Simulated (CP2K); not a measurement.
**Core excitations of ketene**

Wanted: line positions and strengths at the O K and C K edges of ketene.

Program: CP2K 2026.2. Level of theory: linear-response TDDFT with core-valence separation, all-electron GAPW. Results are calculated unless marked as measured.

Report form: the programs' logs are mostly left out.

**1. The starting structure**

Bond lengths: C1–C2 1.295 Å, C2–O3 1.174 Å, C1–H4 1.081 Å, C1–H5 1.082 Å. Angles: C1–C2–O3 180.0°, C2–C1–H4 120.2°, C2–C1–H5 120.2°, H4–C1–H5 119.6°.

**2. Geometry**

The start structure is a rough guess, built from the bonding pattern.

run.inp

```
&GLOBAL
  PROJECT mol
  RUN_TYPE GEO_OPT
  PRINT_LEVEL LOW
  PREFERRED_DIAG_LIBRARY SCALAPACK
&END GLOBAL
&MOTION
  &GEO_OPT
    OPTIMIZER BFGS
    MAX_ITER 60
    MAX_FORCE 6.0E-4
    MAX_DR 6.0E-3
    RMS_DR 3.0E-3
  &END GEO_OPT
&END MOTION
&FORCE_EVAL
  &DFT
    BASIS_SET_FILE_NAME BASIS_MOLOPT_UZH
    POTENTIAL_FILE_NAME POTENTIAL_UZH
    CHARGE 0
    &MGRID
      CUTOFF 320
      REL_CUTOFF 40
    &END MGRID
    &SCF
      EPS_SCF 1.0E-6
      MAX_SCF 60
    &END SCF
    &XC
      &XC_FUNCTIONAL PBE
      &END XC_FUNCTIONAL
    &END XC
  &END DFT
  &SUBSYS
    &CELL
      ABC 11 11 11
      PERIODIC XYZ
    &END CELL
    &TOPOLOGY
      &CENTER_COORDINATES
      &END CENTER_COORDINATES
    &END TOPOLOGY
    &COORD
      C    -0.532300    0.016900   -0.055600
      C     0.755500   -0.024000    0.079000
      O     1.923000   -0.061000    0.201000
      H    -1.042500    0.968200   -0.121600
      H    -1.103700   -0.900200   -0.102700
    &END COORD
    &KIND C
      BASIS_SET TZV2P-MOLOPT-PBE-GTH-q4
      POTENTIAL GTH-PBE-q4
    &END KIND
    &KIND O
      BASIS_SET TZV2P-MOLOPT-PBE-GTH-q6
      POTENTIAL GTH-PBE-q6
    &END KIND
    &KIND H
      BASIS_SET TZV2P-MOLOPT-PBE-GTH-q1
      POTENTIAL GTH-PBE-q1
    &END KIND
  &END SUBSYS
&END FORCE_EVAL
```

The run is started by

```
OMP_NUM_THREADS=2 cp2k.psmp -i run.inp -o run.out
```

It took 83 s on 2 threads of Arm Neoverse V1, shared host; peak memory 0.73 GiB.

The optimisation converged. Bond lengths (Å): C1–C2 1.316, C2–O3 1.177, C–H 1.087.

**3. O K edge, PBEh(45%), aug-cc-pVTZ**

One atom of each bonding pattern is excited: O3 (bonded to C).

run.inp

```
&GLOBAL
  PROJECT mol
  RUN_TYPE ENERGY
  PRINT_LEVEL LOW
  PREFERRED_DIAG_LIBRARY SCALAPACK
&END GLOBAL
&FORCE_EVAL
  &DFT
    BASIS_SET_FILE_NAME EMSL_BASIS_SETS
    POTENTIAL_FILE_NAME POTENTIAL
    AUTO_BASIS RI_XAS MEDIUM
    CHARGE 0
    &MGRID
      CUTOFF 300
      REL_CUTOFF 50
      NGRIDS 5
    &END MGRID
    &QS
      METHOD GAPW
    &END QS
    &POISSON
      PERIODIC NONE
      PSOLVER WAVELET
    &END POISSON
    &SCF
      SCF_GUESS ATOMIC
      EPS_SCF 1.0E-07
      MAX_SCF 60
    &END SCF
    &XC
      &XC_FUNCTIONAL
        &HYB_GGA_XC_PBEH
          _BETA 0.45
        &END HYB_GGA_XC_PBEH
      &END XC_FUNCTIONAL
      &HF
        FRACTION 0.45
        &MEMORY
          MAX_MEMORY 3000
        &END MEMORY
      &END HF
    &END XC
    &XAS_TDP
      &DONOR_STATES
        DEFINE_EXCITED BY_INDEX
        ATOM_LIST 3
        STATE_TYPES 1s
        N_SEARCH 3
        LOCALIZE
      &END DONOR_STATES
      TAMM_DANCOFF T
      N_EXCITED 30
      GRID O 150 200
      &KERNEL
        RI_REGION 3
        &XC_FUNCTIONAL
          &HYB_GGA_XC_PBEH
            _BETA 0.45
          &END HYB_GGA_XC_PBEH
        &END XC_FUNCTIONAL
        &EXACT_EXCHANGE
          FRACTION 0.45
        &END EXACT_EXCHANGE
      &END KERNEL
    &END XAS_TDP
    &LOCALIZE
    &END LOCALIZE
  &END DFT
  &SUBSYS
    &CELL
      ABC 12 12 12
      PERIODIC NONE
    &END CELL
    &TOPOLOGY
      &CENTER_COORDINATES
      &END CENTER_COORDINATES
    &END TOPOLOGY
    &COORD
      C    -0.542837    0.017632   -0.059572
      C     0.764556   -0.023684    0.085684
      O     1.934104   -0.061362    0.213738
      H    -1.048217    0.977023   -0.129503
      H    -1.107607   -0.909609   -0.110348
    &END COORD
    &KIND C
      BASIS_SET aug-cc-pVTZ
      POTENTIAL ALL
    &END KIND
    &KIND O
      BASIS_SET aug-cc-pVTZ
      POTENTIAL ALL
    &END KIND
    &KIND H
      BASIS_SET aug-cc-pVTZ
      POTENTIAL ALL
    &END KIND
  &END SUBSYS
&END FORCE_EVAL
```

Run time: 57 s. Hardware: 2 threads; peak memory 1.9 GiB.

184 basis functions. The leading line of an atom is its first one with 35 % of the strongest within 2.5 eV of its lowest line over the strength cut. The first lines with a strength over 0.0015, states within 0.01 eV together:

```tsv
atom	energy (eV)	states	strength, one atom
O3 (bonded to C)	527.85	1	0.0432
	531.54	1	0.0272
	532.42	1	0.0019
	534.27	1	0.0019
	534.76	1	0.0085
	536.75	1	0.0029
	537.33	2	0.0102
```

On this uncorrected scale the thresholds (GW2X ionisation energy less its shift, from the run below) lie at O3 534.6 eV; lines above them are discretised continuum.

Broadened with Gaussians of full width 0.5 eV, alike atoms added (oscillator strength per eV; rows of zeros left out):

```tsv
E (eV)	sum
527.25	0.001
527.50	0.021
527.75	0.072
528.00	0.063
528.25	0.014
528.50	0.001
531.00	0.002
531.25	0.020
531.50	0.050
531.75	0.032
532.00	0.006
532.25	0.003
532.50	0.003
532.75	0.001
533.50	0.001
533.75	0.003
534.00	0.004
534.25	0.005
534.50	0.010
534.75	0.017
535.00	0.011
535.25	0.004
535.50	0.001
536.25	0.001
536.50	0.003
536.75	0.006
537.00	0.011
537.25	0.039
537.50	0.048
537.75	0.017
538.00	0.002
539.00	0.001
539.25	0.006
539.50	0.008
539.75	0.003
540.50	0.004
540.75	0.010
541.00	0.009
541.25	0.005
541.50	0.002
```

**4. GW2X correction, O K edge**

Changed: GW2X switched on. The orbitals of the earlier run with this functional and basis are copied in, so most of the SCF is skipped.

Changes to run.inp since step 3:

```diff
@@ -25,3 +25,3 @@
     &SCF
-      SCF_GUESS ATOMIC
+      SCF_GUESS RESTART
       EPS_SCF 1.0E-07
@@ -64,2 +64,4 @@
       &END KERNEL
+      &GW2X
+      &END GW2X
     &END XAS_TDP
```

It took 22 s on 2 threads; peak memory 2 GiB; 37 s of CPU time.

The closing ENERGY line (-151.774 Ha) differs from the SCF total energy (-152.485 Ha); it is printed after the GW2X step and isn't used here.

Against PBEh(45%) in aug-cc-pVTZ, the leading line moves by +3.05 eV, to 530.90 eV.

```tsv
atom	GW2X shift (eV)	core ionisation energy (eV)	leading line (eV)	term value (eV)
O3	3.05	537.63	530.90	6.73
```

**5. C K edge, PBEh(45%), aug-cc-pVTZ**

One atom of each bonding pattern is excited: C1 (bonded to C and 2 H) and C2 (bonded to C and O).

Changes to run.inp since step 4:

```diff
@@ -45,4 +45,4 @@
         DEFINE_EXCITED BY_INDEX
-        ATOM_LIST 3
-        STATE_TYPES 1s
+        ATOM_LIST 1 2
+        STATE_TYPES 1s 1s
         N_SEARCH 3
@@ -52,3 +52,3 @@
       N_EXCITED 30
-      GRID O 150 200
+      GRID C 150 200
       &KERNEL
@@ -64,4 +64,2 @@
       &END KERNEL
-      &GW2X
-      &END GW2X
     &END XAS_TDP
```

The job ended after 26 s (2 threads; peak memory 1.9 GiB; 45 s of CPU time).

184 basis functions. The leading line of an atom is its first one with 35 % of the strongest within 2.5 eV of its lowest line over the strength cut. The first lines with a strength over 0.0015, states within 0.01 eV together:

```tsv
atom	energy (eV)	states	strength, one atom
C1 (bonded to C and 2 H)	282.77	1	0.0371
	284.71	1	0.0166
	285.03	1	0.0094
	285.36	1	0.0094
	286.01	1	0.0092
	286.61	1	0.0031
	286.77	1	0.0027
C2 (bonded to C and O)	281.87	1	0.0778
	284.79	1	0.0746
	289.80	1	0.0032
	290.21	1	0.0017
	292.60	1	0.0040
	293.59	1	0.0132
	294.09	1	0.0025
```

On this uncorrected scale the thresholds (GW2X ionisation energy less its shift, from the run below) lie at C1 286.1 and C2 289.5 eV; lines above them are discretised continuum.

Broadened with Gaussians of full width 0.5 eV, alike atoms added (oscillator strength per eV; rows of zeros left out):

```tsv
E (eV)	sum	C1	C2
281.25	0.002	0.000	0.002
281.50	0.033	0.001	0.032
281.75	0.124	0.000	0.124
282.00	0.121	0.000	0.121
282.25	0.033	0.004	0.030
282.50	0.033	0.031	0.002
282.75	0.069	0.069	0.000
283.00	0.039	0.039	0.000
283.25	0.006	0.006	0.000
283.50	0.001	0.001	0.000
283.75	0.001	0.001	0.000
284.00	0.001	0.000	0.000
284.25	0.009	0.003	0.006
284.50	0.075	0.020	0.055
284.75	0.175	0.038	0.137
285.00	0.120	0.034	0.086
285.25	0.041	0.027	0.014
285.50	0.017	0.017	0.001
285.75	0.011	0.011	0.000
286.00	0.018	0.018	0.000
286.25	0.013	0.013	0.000
286.50	0.020	0.020	0.000
286.75	0.039	0.038	0.000
287.00	0.026	0.025	0.001
287.25	0.008	0.008	0.001
287.50	0.018	0.018	0.000
287.75	0.024	0.024	0.000
288.00	0.009	0.009	0.000
288.25	0.003	0.003	0.000
288.50	0.009	0.007	0.002
288.75	0.009	0.007	0.002
289.00	0.004	0.004	0.001
289.25	0.013	0.012	0.000
289.50	0.029	0.027	0.002
289.75	0.031	0.024	0.006
290.00	0.031	0.025	0.006
290.25	0.025	0.021	0.004
290.50	0.022	0.020	0.002
290.75	0.030	0.030	0.000
291.00	0.019	0.019	0.000
291.25	0.014	0.014	0.000
291.50	0.014	0.013	0.000
291.75	0.010	0.010	0.000
292.00	0.015	0.014	0.001
292.25	0.017	0.014	0.003
292.50	0.025	0.016	0.008
292.75	0.023	0.015	0.008
293.00	0.007	0.005	0.003
293.25	0.008	0.001	0.007
293.50	0.026	0.003	0.023
293.75	0.030	0.010	0.020
```

**6. GW2X correction, C K edge**

Changed: GW2X switched on. The orbitals of the earlier run with this functional and basis are copied in, so most of the SCF is skipped.

Changes to run.inp since step 5:

```diff
@@ -64,2 +64,4 @@
       &END KERNEL
+      &GW2X
+      &END GW2X
     &END XAS_TDP
```

Run time: 28 s. Hardware: 2 threads; peak memory 2.1 GiB.

The closing ENERGY line (-151.774 Ha) differs from the SCF total energy (-152.485 Ha); it is printed after the GW2X step and isn't used here.

Against PBEh(45%) in aug-cc-pVTZ, the leading lines move by +4.66 eV (C1, to 287.43) and +5.62 eV (C2, to 287.49).

```tsv
atom	GW2X shift (eV)	core ionisation energy (eV)	leading line (eV)	term value (eV)
C1	4.65	290.74	287.43	3.31
C2	5.62	295.09	287.49	7.60
```

**7. Another functional, O K edge**

Changed: functional from PBEh(45%) to BHandHLYP.

Changes to run.inp since step 3:

```diff
@@ -31,8 +31,7 @@
       &XC_FUNCTIONAL
-        &HYB_GGA_XC_PBEH
-          _BETA 0.45
-        &END HYB_GGA_XC_PBEH
+        &HYB_GGA_XC_BHANDHLYP
+        &END HYB_GGA_XC_BHANDHLYP
       &END XC_FUNCTIONAL
       &HF
-        FRACTION 0.45
+        FRACTION 0.5
         &MEMORY
@@ -56,8 +55,7 @@
         &XC_FUNCTIONAL
-          &HYB_GGA_XC_PBEH
-            _BETA 0.45
-          &END HYB_GGA_XC_PBEH
+          &HYB_GGA_XC_BHANDHLYP
+          &END HYB_GGA_XC_BHANDHLYP
         &END XC_FUNCTIONAL
         &EXACT_EXCHANGE
-          FRACTION 0.45
+          FRACTION 0.5
         &END EXACT_EXCHANGE
```

Elapsed: 63 s, on 2 threads; peak memory 1.9 GiB.

Against PBEh(45%) in aug-cc-pVTZ, the leading line moves by +2.48 eV, to 530.33 eV; the strength of O3's goes from 0.0432 to 0.0459. The next line of O3 over the strength cut lies 3.82 eV higher, against 3.69.

**8. Another functional, C K edge**

Changed: functional from PBEh(45%) to BHandHLYP. The orbitals of the earlier run with this functional and basis are copied in, so most of the SCF is skipped.

Changes to run.inp since step 5:

```diff
@@ -31,8 +31,7 @@
       &XC_FUNCTIONAL
-        &HYB_GGA_XC_PBEH
-          _BETA 0.45
-        &END HYB_GGA_XC_PBEH
+        &HYB_GGA_XC_BHANDHLYP
+        &END HYB_GGA_XC_BHANDHLYP
       &END XC_FUNCTIONAL
       &HF
-        FRACTION 0.45
+        FRACTION 0.5
         &MEMORY
@@ -56,8 +55,7 @@
         &XC_FUNCTIONAL
-          &HYB_GGA_XC_PBEH
-            _BETA 0.45
-          &END HYB_GGA_XC_PBEH
+          &HYB_GGA_XC_BHANDHLYP
+          &END HYB_GGA_XC_BHANDHLYP
         &END XC_FUNCTIONAL
         &EXACT_EXCHANGE
-          FRACTION 0.45
+          FRACTION 0.5
         &END EXACT_EXCHANGE
```

It took 26 s on 2 threads; peak memory 1.9 GiB; 45 s of CPU time.

Against PBEh(45%) in aug-cc-pVTZ, the leading lines move by +1.97 eV (C1, to 284.74) and +1.87 eV (C2, to 283.74); the strength of C1's goes from 0.0371 to 0.0416.

**9. GW2X on another functional, O K edge**

Changed: functional from PBEh(45%) to BHandHLYP and GW2X switched on. The orbitals of the earlier run with this functional and basis are copied in, so most of the SCF is skipped.

Changes to run.inp since step 3:

```diff
@@ -25,3 +25,3 @@
     &SCF
-      SCF_GUESS ATOMIC
+      SCF_GUESS RESTART
       EPS_SCF 1.0E-07
@@ -31,8 +31,7 @@
       &XC_FUNCTIONAL
-        &HYB_GGA_XC_PBEH
-          _BETA 0.45
-        &END HYB_GGA_XC_PBEH
+        &HYB_GGA_XC_BHANDHLYP
+        &END HYB_GGA_XC_BHANDHLYP
       &END XC_FUNCTIONAL
       &HF
-        FRACTION 0.45
+        FRACTION 0.5
         &MEMORY
@@ -56,10 +55,11 @@
         &XC_FUNCTIONAL
-          &HYB_GGA_XC_PBEH
-            _BETA 0.45
-          &END HYB_GGA_XC_PBEH
+          &HYB_GGA_XC_BHANDHLYP
+          &END HYB_GGA_XC_BHANDHLYP
         &END XC_FUNCTIONAL
         &EXACT_EXCHANGE
-          FRACTION 0.45
+          FRACTION 0.5
         &END EXACT_EXCHANGE
       &END KERNEL
+      &GW2X
+      &END GW2X
     &END XAS_TDP
```

The job ended after 22 s (2 threads; peak memory 2 GiB).

The closing ENERGY line (-151.774 Ha) differs from the SCF total energy (-152.571 Ha); it is printed after the GW2X step and isn't used here.

Against PBEh(45%) in aug-cc-pVTZ, the leading line moves by +2.13 eV, to 529.98 eV. The next line of O3 over the strength cut lies 3.82 eV higher, against 3.69.

```tsv
atom	GW2X shift (eV)	core ionisation energy (eV)	leading line (eV)	term value (eV)
O3	-0.34	537.20	529.98	7.22
```

**10. The O K edge level by level**

```tsv
level	exact exchange (%)	O3 (eV)
PBEh(45%)	45	527.85
BHandHLYP	50	530.33
PBEh(45%) + GW2X	45	530.90
BHandHLYP + GW2X	50	529.98
```

Leading lines.

**11. The C K edge level by level**

```tsv
level	exact exchange (%)	C1 (eV)	C2 (eV)
PBEh(45%)	45	282.77	281.87
BHandHLYP	50	284.74	283.74
PBEh(45%) + GW2X	45	287.43	287.49
```

Leading lines.

**12. Outcome**

```json
{
  "O 1s ionisation energy, PBEh(45%) + GW2X": "O3 537.63 eV",
  "C 1s ionisation energy, PBEh(45%) + GW2X": "C1 290.74 and C2 295.09 eV",
  "O K edge, leading lines, PBEh(45%) + GW2X": "O3 530.90 eV",
  "C K edge, leading lines, PBEh(45%) + GW2X": "C1 287.43 eV and C2 287.49 eV"
}
```

**Reading.** With GW2X the ionisation energy of O3 follows the functional less (537.63 and 537.20 eV) than the term value does (6.73 and 7.22 eV). At the O K edge the leading line of O3 moves from 527.9 eV (PBEh(45%)) to 530.3 eV (BHandHLYP); with GW2X it lies at 530.9 eV (PBEh(45%)) and 530.0 eV (BHandHLYP). At the C K edge the leading line of C1 moves from 282.8 eV (PBEh(45%)) to 284.7 eV (BHandHLYP); with GW2X it lies at 287.4 eV (PBEh(45%)). At PBEh(45%) + GW2X the leading lines run from C1 (bonded to C and 2 H) to C2 (bonded to C and O) over 0.06 eV. Not shown: PBE at the C K edge, which gave a spurious low root or one that runs against the share of exact exchange. Lines are vertical, at one geometry, with no vibrational structure. GW2X ionisation energies and lines can be off by 1 to 2 eV either way, and a good line position may hide errors that cancel. These values hold no scalar relativity, about 0.4 eV for O 1s. Rydberg lines, and the discretised continuum above threshold, depend on the basis and the box.

[Logs are printed without paths, hosts, clocks, repeated set-up lines and the standing remarks that a program may print on its own settings, such as how far it seeks lower states.]

[Hosts, paths, dates, database ids (printed as entryN), source tags and the programs' standing remarks are cut or masked in the printed files.]
